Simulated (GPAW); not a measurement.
**1T-NiCl2 monolayer: work function by functional and basis**

Wanted: work functions and dipole of 1T-NiCl2 monolayer, with the cost of each level. Where a layer proves gapped, the work function hangs on where the smearing puts the Fermi level, and the band edges take its place.

Method: GPAW, PAW setups; layer in a repeated cell with vacuum, relaxation of atoms and in-plane cell, in the first sound run; inputs show where later runs differ, in GPAW 26.7.0.

### Step 1. The starting structure

The cell holds 3 atoms: 2 Cl and 1 Ni. Cell: a = 3.500 Å, b = 3.500 Å, c = 19.829 Å, α = 90.0°, β = 90.0°, γ = 120.0°. Vacuum lies along c.

### Step 2. Relaxation

Forces are removed first; all later runs use this geometry.

Input file run.py:

```python
import json
import numpy as np
from ase import Atoms
from ase.filters import FrechetCellFilter
from ase.optimize import BFGS
from gpaw import GPAW, PW

slab = Atoms(
    ['Cl', 'Ni', 'Cl'],
    positions=[
        [1.75000, 1.01036, 9.00000],
        [0.00000, 0.00000, 9.91443],
        [-0.00000, 2.02073, 10.82887]],
    cell=[[3.5, 0.0, 0.0], [-1.75, 3.03109, 0.0], [0.0, 0.0, 19.8289]],
    pbc=[True, True, True],
    magmoms=[0.0, 2.0, 0.0])

slab.calc = GPAW(mode=PW(600), xc='PBE', kpts={'size': (9, 9, 1), 'gamma': True},
                 occupations={'name': 'fermi-dirac', 'width': 0.05}, nbands='160%',
                 convergence={'density': 1e-05}, maxiter=200,
                 symmetry={'tolerance': 1e-3}, txt='slab.txt')
result = {}
# The in-plane cell is free; stress needs a cell that repeats along all three vectors
path = []
opt = BFGS(FrechetCellFilter(slab, mask=[1, 1, 0, 0, 0, 1]), maxstep=0.2)
opt.attach(lambda: path.append((slab.get_potential_energy(), slab.positions.tolist(), slab.get_forces().tolist())))
result['relaxed'] = bool(opt.run(fmax=0.02, steps=45))
result['path'] = path
result['cell'] = slab.cell.tolist()
print('in-plane lattice', slab.cell.cellpar().round(4)[[0, 1, 5]])
energy = slab.get_potential_energy()
fermi = slab.calc.get_fermi_level()
v = slab.calc.get_electrostatic_potential().mean((0, 1)) - fermi
n = slab.calc.get_pseudo_density().mean((0, 1))
L = slab.cell[2, 2]
z = np.arange(len(v)) * L / len(v)
low, high = slab.positions[:, 2].min(), slab.positions[:, 2].max()
below, above = np.interp([low - 6.8, high + 6.8], z, v)
slopes = [np.interp(x, z, np.gradient(v, z)) for x in (low - 6.8, high + 6.8)]
eps = np.array([[slab.calc.get_eigenvalues(k, s) for k in range(len(slab.calc.get_ibz_k_points()))]
                for s in range(slab.calc.get_number_of_spins())]) - fermi
top, bottom = eps[eps < 0].max(), eps[eps > 0].min()
dipole = slab.get_dipole_moment()[2]
print(f'energy {energy:.4f} eV, Fermi level {fermi:.4f} eV, dipole {dipole:.5f} e A')
print(f'potential 6.8 A off the faces, from the Fermi level: lower {below:.4f} eV, upper {above:.4f} eV')
print(f'slope of the potential there: lower {slopes[0]:.5f}, upper {slopes[1]:.5f} eV/A')
print(f'nearest levels on the mesh: {top:.4f} and {bottom:.4f} eV')
print('magnetic moment', round(slab.get_magnetic_moment(), 3))
result.update(energy=energy, fermi=fermi, dipole=dipole, below=below, above=above, slopes=slopes, edges=[top, bottom],
              z=z.tolist(), v=v.tolist(), n=n.tolist(), positions=slab.positions.tolist(),
              forces=slab.get_forces(apply_constraint=False).tolist(), moments=slab.get_magnetic_moments().tolist())
json.dump(result, open('result.json', 'w'))
```

Launch:

```console
> OMP_NUM_THREADS=1 OPENBLAS_NUM_THREADS=1 python run.py
```

What it wrote:

```text
Step          Energy          fmax
BFGS:    0      -11.120878        4.578755
BFGS:    1      -11.812417        3.253636
BFGS:    2      -12.548084        1.091640
BFGS:    3      -12.632849        0.488301
BFGS:    4      -12.654755        0.530528
BFGS:    5      -12.672195        0.570660
BFGS:    6      -12.702432        0.516027
BFGS:    7      -12.729632        0.318057
BFGS:    8      -12.743275        0.140129
BFGS:    9      -12.745570        0.023250
BFGS:   10      -12.745771        0.002076
in-plane lattice [  3.4983   3.4983 120.    ]
energy -12.7458 eV, Fermi level -3.2868 eV, dipole -0.00029 e A
potential 6.8 A off the faces, from the Fermi level: lower 6.0372 eV, upper 6.0382 eV
slope of the potential there: lower -0.00026, upper -0.00027 eV/A
nearest levels on the mesh: -0.5790 and 0.6459 eV
magnetic moment 2.0
```

It took 5.4 min on 1 thread of AMD EPYC 9R45 (Zen 5), shared host; peak memory 0.48 GiB.

Numbers from this step:

| Quantity | Value |
| --- | --- |
| dipole along the normal | -2.88e-4 e·Å |
| levels nearest the Fermi level on the mesh | -0.5790, 0.6459 eV from the Fermi level |
| site moments | 0.1334, 1.489, 0.1334 μB |
| sum of the site moments | 1.756 μB |

The electrostatic potential energy of an electron (without an applied field's), less the Fermi level, planar mean by z:

```csv
z (Å),"electrostatic potential energy of an electron (without an applied field's), less the Fermi level, planar mean (eV)"
0.0,6.04
0.5,6.04
1.0,6.04
1.5,6.04
2.0,6.04
2.5,6.04
3.0,6.04
3.5,6.04
4.0,6.04
4.5,6.04
5.0,6.04
5.5,6.03
6.0,6.03
6.5,6.00
7.0,5.84
7.5,5.00
8.0,0.480
8.5,-13.3
9.0,-6.74
9.5,-4.81
10.0,-8.08
10.5,-3.67
11.0,-11.1
11.5,-8.32
12.0,2.87
12.5,5.46
13.0,5.93
13.5,6.02
14.0,6.04
14.5,6.04
15.0,6.04
15.5,6.04
16.0,6.04
16.5,6.04
17.0,6.04
17.5,6.04
18.0,6.04
18.5,6.04
19.0,6.04
19.5,6.04
```

Pseudo valence density, planar mean against z:

| z (Å) | pseudo valence density, planar mean (e/Å³) |
| --- | --- |
| 5.5 | 8.3e-5 |
| 6.0 | 4.3e-4 |
| 6.5 | 0.00227 |
| 7.0 | 0.0124 |
| 7.5 | 0.0686 |
| 8.0 | 0.291 |
| 8.5 | 0.432 |
| 9.0 | 0.495 |
| 9.5 | 0.837 |
| 10.0 | 1.84 |
| 10.5 | 0.542 |
| 11.0 | 0.484 |
| 11.5 | 0.432 |
| 12.0 | 0.191 |
| 12.5 | 0.0384 |
| 13.0 | 0.00689 |
| 13.5 | 0.00128 |
| 14.0 | 2.4e-4 |
| 14.5 | 4.8e-5 |

Site moment by atom:

```
atom  site moment (μB)
 Cl1              0.13
 Ni2              1.49
 Cl3              0.13
```

The relaxation lowered the energy of the cell by 1.62 eV (energies extrapolated to zero smearing; the optimiser's log prints free energies). The largest force left on a free atom is 4.5e-4 eV/Å.

### Step 3. Plane waves, PBE

The work function is the vacuum plateau of the electrostatic potential less the Fermi level; a dipole layer lets the two faces have plateaus of their own.

This step: GPAW, PAW setups; slab in vacuum (GPAW 26.7.0).

The cell differs from the one that the last finished run ended in (c 19.829 → 20.622 Å).

Edit run.py of step 2 so:

```diff
@@ -3,4 +3,2 @@
 from ase import Atoms
-from ase.filters import FrechetCellFilter
-from ase.optimize import BFGS
 from gpaw import GPAW, PW
@@ -10,22 +8,15 @@
     positions=[
-        [1.75000, 1.01036, 9.00000],
-        [0.00000, 0.00000, 9.91443],
-        [-0.00000, 2.02073, 10.82887]],
-    cell=[[3.5, 0.0, 0.0], [-1.75, 3.03109, 0.0], [0.0, 0.0, 19.8289]],
-    pbc=[True, True, True],
+        [1.74914, 1.00986, 9.00000],
+        [-0.00000, -0.00000, 10.31107],
+        [0.00000, 2.01974, 11.62214]],
+    cell=[[3.49828, 0.0, 0.0], [-1.74914, 3.0296, 0.0], [0.0, 0.0, 20.6221]],
+    pbc=[True, True, False],
     magmoms=[0.0, 2.0, 0.0])
 
-slab.calc = GPAW(mode=PW(600), xc='PBE', kpts={'size': (9, 9, 1), 'gamma': True},
+slab.calc = GPAW(mode=PW(400), xc='PBE', kpts={'size': (9, 9, 1), 'gamma': True},
                  occupations={'name': 'fermi-dirac', 'width': 0.05}, nbands='160%',
                  convergence={'density': 1e-05}, maxiter=200,
+                 poissonsolver={'dipolelayer': 'xy'},
                  symmetry={'tolerance': 1e-3}, txt='slab.txt')
 result = {}
-# The in-plane cell is free; stress needs a cell that repeats along all three vectors
-path = []
-opt = BFGS(FrechetCellFilter(slab, mask=[1, 1, 0, 0, 0, 1]), maxstep=0.2)
-opt.attach(lambda: path.append((slab.get_potential_energy(), slab.positions.tolist(), slab.get_forces().tolist())))
-result['relaxed'] = bool(opt.run(fmax=0.02, steps=45))
-result['path'] = path
-result['cell'] = slab.cell.tolist()
-print('in-plane lattice', slab.cell.cellpar().round(4)[[0, 1, 5]])
 energy = slab.get_potential_energy()
```

What it wrote:

```text
energy -12.6452 eV, Fermi level -3.3905 eV, dipole 0.00040 e A
potential 6.8 A off the faces, from the Fermi level: lower 6.0396 eV, upper 6.0331 eV
slope of the potential there: lower -0.00001, upper 0.00001 eV/A
nearest levels on the mesh: -0.5792 and 0.6461 eV
magnetic moment 2.0
```

Run time: 23 s. Hardware: 1 thread; peak memory 0.25 GiB.

This step gave:

```yaml
dipole_along_the_normal: 4.03e-4 e·Å
levels_nearest_the_fermi_level_on_the_mesh: -0.5792, 0.6461 eV from the Fermi level
upper_work_function: 6.033 eV
lower_work_function: 6.040 eV
site_moments: 0.1321, 1.489, 0.1321 μB
upper_ionisation_energy: 6.612 eV
sum_of_the_site_moments: 1.753 μB
```

The electrostatic potential energy of an electron (without an applied field's), less the Fermi level, planar mean by z:

z (Å), electrostatic potential energy of an electron (without an applied field's), less the Fermi level, planar mean (eV) and a bar from the least value:
```
      0.0        6.0 ##############################
      0.5        6.0 ##############################
      1.0        6.0 ##############################
      1.5        6.0 ##############################
      2.0        6.0 ##############################
      2.5        6.0 ##############################
      3.0        6.0 ##############################
      3.5        6.0 ##############################
      4.0        6.0 ##############################
      4.5        6.0 ##############################
      5.0        6.0 ##############################
      5.5        6.0 ##############################
      6.0        6.0 ##############################
      6.5        6.0 ##############################
      7.0        6.0 ##############################
      7.5        5.8 ##############################
      8.0        4.5 ############################
      8.5       -1.7 ###################
      9.0      -14.4 
      9.5       -5.0 ##############
     10.0       -6.0 ############
     10.5       -7.3 ##########
     11.0       -3.9 ###############
     11.5      -13.5 #
     12.0       -5.0 ##############
     12.5        3.8 ###########################
     13.0        5.6 #############################
     13.5        6.0 ##############################
     14.0        6.0 ##############################
     14.5        6.0 ##############################
     15.0        6.0 ##############################
     15.5        6.0 ##############################
     16.0        6.0 ##############################
     16.5        6.0 ##############################
     17.0        6.0 ##############################
     17.5        6.0 ##############################
     18.0        6.0 ##############################
     18.5        6.0 ##############################
     19.0        6.0 ##############################
     19.5        6.0 ##############################
     20.0        6.0 ##############################
     20.5        6.0 ##############################
```

The pseudo valence density, planar mean by z:

| z (Å) | pseudo valence density, planar mean (e/Å³) |
| --- | --- |
| 6.0 | 1.1e-4 |
| 6.5 | 6.2e-4 |
| 7.0 | 0.00329 |
| 7.5 | 0.0173 |
| 8.0 | 0.0974 |
| 8.5 | 0.351 |
| 9.0 | 0.431 |
| 9.5 | 0.488 |
| 10.0 | 1.17 |
| 10.5 | 1.56 |
| 11.0 | 0.483 |
| 11.5 | 0.460 |
| 12.0 | 0.410 |
| 12.5 | 0.142 |
| 13.0 | 0.0277 |
| 13.5 | 0.00488 |
| 14.0 | 9.0e-4 |
| 14.5 | 1.8e-4 |

The layer is gapped, so the Fermi level lies somewhere inside the gap, set by smearing and numerics, and these work functions are no property of the material; the band edges below the vacuum level are. The potential is flat to 8.9e-6 eV/Å where it is read, so the vacuum is wide enough.

### Step 4. Self-consistent run: xc = "vdW-DF2"

The same geometry under vdW-DF2, to see how far the functional moves the levels against the vacuum (the van der Waals functionals take revPBE setups).

Edit run.py of step 3 so:

```diff
@@ -15,3 +15,3 @@
 
-slab.calc = GPAW(mode=PW(400), xc='PBE', kpts={'size': (9, 9, 1), 'gamma': True},
+slab.calc = GPAW(mode=PW(400), xc='vdW-DF2', kpts={'size': (9, 9, 1), 'gamma': True},
                  occupations={'name': 'fermi-dirac', 'width': 0.05}, nbands='160%',
```

What it wrote:

```text
energy -125.6228 eV, Fermi level -3.7583 eV, dipole 0.00040 e A
potential 6.8 A off the faces, from the Fermi level: lower 6.4806 eV, upper 6.4741 eV
slope of the potential there: lower -0.00002, upper 0.00002 eV/A
nearest levels on the mesh: -0.5544 and 0.6167 eV
magnetic moment 2.0
```

Run time: 26 s. Hardware: 1 thread; peak memory 0.42 GiB.

Numbers from this step:

```yaml
dipole_along_the_normal: 4.02e-4 e·Å
levels_nearest_the_fermi_level_on_the_mesh: -0.5544, 0.6167 eV from the Fermi level
upper_work_function: 6.474 eV
lower_work_function: 6.481 eV
site_moments: 0.1338, 1.479, 0.1338 μB
upper_ionisation_energy: 7.029 eV
sum_of_the_site_moments: 1.747 μB
```

The electrostatic potential energy of an electron (without an applied field's), less the Fermi level, planar mean by z:

z (Å), electrostatic potential energy of an electron (without an applied field's), less the Fermi level, planar mean (eV) and a bar from the least value:
```
      0.0        6.5 ##############################
      0.5        6.5 ##############################
      1.0        6.5 ##############################
      1.5        6.5 ##############################
      2.0        6.5 ##############################
      2.5        6.5 ##############################
      3.0        6.5 ##############################
      3.5        6.5 ##############################
      4.0        6.5 ##############################
      4.5        6.5 ##############################
      5.0        6.5 ##############################
      5.5        6.5 ##############################
      6.0        6.5 ##############################
      6.5        6.5 ##############################
      7.0        6.4 ##############################
      7.5        6.2 ##############################
      8.0        4.9 ############################
      8.5       -1.4 ###################
      9.0      -14.2 
      9.5       -4.9 #############
     10.0       -6.0 ############
     10.5       -7.3 ##########
     11.0       -3.8 ###############
     11.5      -13.3 #
     12.0       -4.8 ##############
     12.5        4.1 ###########################
     13.0        6.0 #############################
     13.5        6.4 ##############################
     14.0        6.5 ##############################
     14.5        6.5 ##############################
     15.0        6.5 ##############################
     15.5        6.5 ##############################
     16.0        6.5 ##############################
     16.5        6.5 ##############################
     17.0        6.5 ##############################
     17.5        6.5 ##############################
     18.0        6.5 ##############################
     18.5        6.5 ##############################
     19.0        6.5 ##############################
     19.5        6.5 ##############################
     20.0        6.5 ##############################
     20.5        6.5 ##############################
```

Table of pseudo valence density, planar mean by z:

z (Å), pseudo valence density, planar mean (e/Å³) and a bar:
```
      6.0       0.00 
      6.5       0.00 
      7.0       0.00 
      7.5       0.02 
      8.0       0.10 ##
      8.5       0.35 #######
      9.0       0.43 ########
      9.5       0.49 #########
     10.0       1.17 ######################
     10.5       1.56 ##############################
     11.0       0.48 #########
     11.5       0.46 #########
     12.0       0.41 ########
     12.5       0.14 ###
     13.0       0.03 #
     13.5       0.01 
     14.0       0.00 
     14.5       0.00 
     15.0       0.00
```

Force by atom:

```csv
atom,x (eV/Å),y (eV/Å),z (eV/Å),size
Cl1,0.000,0.000,-0.755,0.755
Ni2,0.000,0.000,0.000,0.000
Cl3,0.000,0.000,0.755,0.755
```

The highest filled level lies 0.554 eV under the Fermi level, so the ionisation energy from the upper face is 6.474 + 0.554 = 7.029 eV, against 6.612 eV in the base run.

### Step 5. Self-consistent run: xc = "RPBE"

The same geometry under RPBE, to see how far the functional moves the levels against the vacuum.

Edit run.py of step 4 so:

```diff
@@ -15,3 +15,3 @@
 
-slab.calc = GPAW(mode=PW(400), xc='vdW-DF2', kpts={'size': (9, 9, 1), 'gamma': True},
+slab.calc = GPAW(mode=PW(400), xc='RPBE', kpts={'size': (9, 9, 1), 'gamma': True},
                  occupations={'name': 'fermi-dirac', 'width': 0.05}, nbands='160%',
```

What it wrote:

```text
energy -11.7690 eV, Fermi level -3.2894 eV, dipole 0.00040 e A
potential 6.8 A off the faces, from the Fermi level: lower 5.9451 eV, upper 5.9386 eV
slope of the potential there: lower -0.00001, upper 0.00001 eV/A
nearest levels on the mesh: -0.6291 and 0.6976 eV
magnetic moment 2.0
```

Wall time 23 s (1 thread); peak memory 0.25 GiB.

Numbers from this step:

- levels nearest the Fermi level on the mesh: -0.6291, 0.6976 eV from the Fermi level
- upper work function: 5.939 eV
- lower work function: 5.945 eV
- site moments: 0.1296, 1.504, 0.1296 μB
- upper ionisation energy: 6.568 eV
- sum of the site moments: 1.764 μB

The highest filled level lies 0.629 eV under the Fermi level, so the ionisation energy from the upper face is 5.939 + 0.629 = 6.568 eV, against 6.612 eV in the base run.

### Step 6. Self-consistent run: xc = "revPBE"

The same geometry under revPBE, to see how far the functional moves the levels against the vacuum.

Edit run.py of step 5 so:

```diff
@@ -15,3 +15,3 @@
 
-slab.calc = GPAW(mode=PW(400), xc='RPBE', kpts={'size': (9, 9, 1), 'gamma': True},
+slab.calc = GPAW(mode=PW(400), xc='revPBE', kpts={'size': (9, 9, 1), 'gamma': True},
                  occupations={'name': 'fermi-dirac', 'width': 0.05}, nbands='160%',
```

What it wrote:

```text
energy -11.8527 eV, Fermi level -3.2928 eV, dipole 0.00040 e A
potential 6.8 A off the faces, from the Fermi level: lower 5.9400 eV, upper 5.9335 eV
slope of the potential there: lower -0.00001, upper 0.00001 eV/A
nearest levels on the mesh: -0.6171 and 0.6858 eV
magnetic moment 2.0
```

It took 23 s on 1 thread; peak memory 0.25 GiB.

Numbers from this step:

| Item | Value |
| --- | --- |
| levels nearest the Fermi level on the mesh | -0.6171, 0.6858 eV from the Fermi level |
| upper work function | 5.934 eV |
| lower work function | 5.940 eV |
| site moments | 0.1303, 1.500, 0.1303 μB |
| upper ionisation energy | 6.551 eV |
| sum of the site moments | 1.761 μB |

The highest filled level lies 0.617 eV under the Fermi level, so the ionisation energy from the upper face is 5.934 + 0.617 = 6.551 eV, against 6.612 eV in the base run.

### Step 7. Self-consistent run: xc = "LDA"

The same geometry under LDA, to see how far the functional moves the levels against the vacuum.

Edit run.py of step 6 so:

```diff
@@ -15,3 +15,3 @@
 
-slab.calc = GPAW(mode=PW(400), xc='revPBE', kpts={'size': (9, 9, 1), 'gamma': True},
+slab.calc = GPAW(mode=PW(400), xc='LDA', kpts={'size': (9, 9, 1), 'gamma': True},
                  occupations={'name': 'fermi-dirac', 'width': 0.05}, nbands='160%',
```

What it wrote:

```text
energy -14.2751 eV, Fermi level -3.6592 eV, dipole 0.00040 e A
potential 6.8 A off the faces, from the Fermi level: lower 6.2878 eV, upper 6.2813 eV
slope of the potential there: lower -0.00001, upper 0.00001 eV/A
nearest levels on the mesh: -0.3625 and 0.4205 eV
magnetic moment 2.0
```

Wall time 21 s (1 thread); peak memory 0.24 GiB.

This step gave:

```yaml
dipole_along_the_normal: 4.04e-4 e·Å
levels_nearest_the_fermi_level_on_the_mesh: -0.3625, 0.4205 eV from the Fermi level
upper_work_function: 6.281 eV
lower_work_function: 6.288 eV
site_moments: 0.1460, 1.424, 0.1460 μB
upper_ionisation_energy: 6.644 eV
sum_of_the_site_moments: 1.716 μB
```

The highest filled level lies 0.362 eV under the Fermi level, so the ionisation energy from the upper face is 6.281 + 0.362 = 6.644 eV, against 6.612 eV in the base run.

[end of part 1 of 2]

[Logs are printed without paths, hosts, clocks, repeated set-up lines and the standing remarks that a program may print on its own settings, such as how far it seeks lower states.]

[Hosts, paths, dates, database ids (printed as entryN), source tags and the programs' standing remarks are cut or masked in the printed files.]
